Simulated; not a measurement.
```xyz
6
Lattice="2.928 2.928 0.000 -2.943 2.943 0.000 2.936 -0.008 8.563" Properties=species:S:1:pos:R:3 pbc="T T T" subject="(InP)1(MgS)2 [001] superlattice, started as zinc blende: the cell at rest" method="DFT PBE, scalar-relativistic, plane waves, PAW" program="unnamed code" settings_of_one_run="cutoff 420 eV, 8×8×8 k-mesh, fixed occupations" cost="4 runs, 54 s in all on 8 threads of Arm Neoverse V1, shared host (the runs of this entry)" notes="The structure was built from a prototype and need not be the compound’s stable phase. The starting cell was built on a prototype and not taken from a measurement, so the phase need not exist." space_group_after_relaxation_within_0p01_a="Imm2" lattice_constant_a="4.141 Å" lattice_constant_b="4.162 Å" lattice_constant_c="17.126 Å" volume_per_atom="24.6 Å³" gap_on_the_k_mesh="1.13 eV"
In    0.000    0.000    0.076
Mg   -0.008    2.936    2.890
Mg    2.928    2.928    5.629
P     1.464    1.464    1.470
S     1.456    4.400    4.318
S     1.464    1.464    7.024
```

[Logs are printed without paths, hosts, clocks, repeated set-up lines and the standing remarks that a program may print on its own settings, such as how far it seeks lower states.]

[Hosts, paths, dates, database ids (printed as entryN), source tags and the programs' standing remarks are cut or masked in the printed files.]
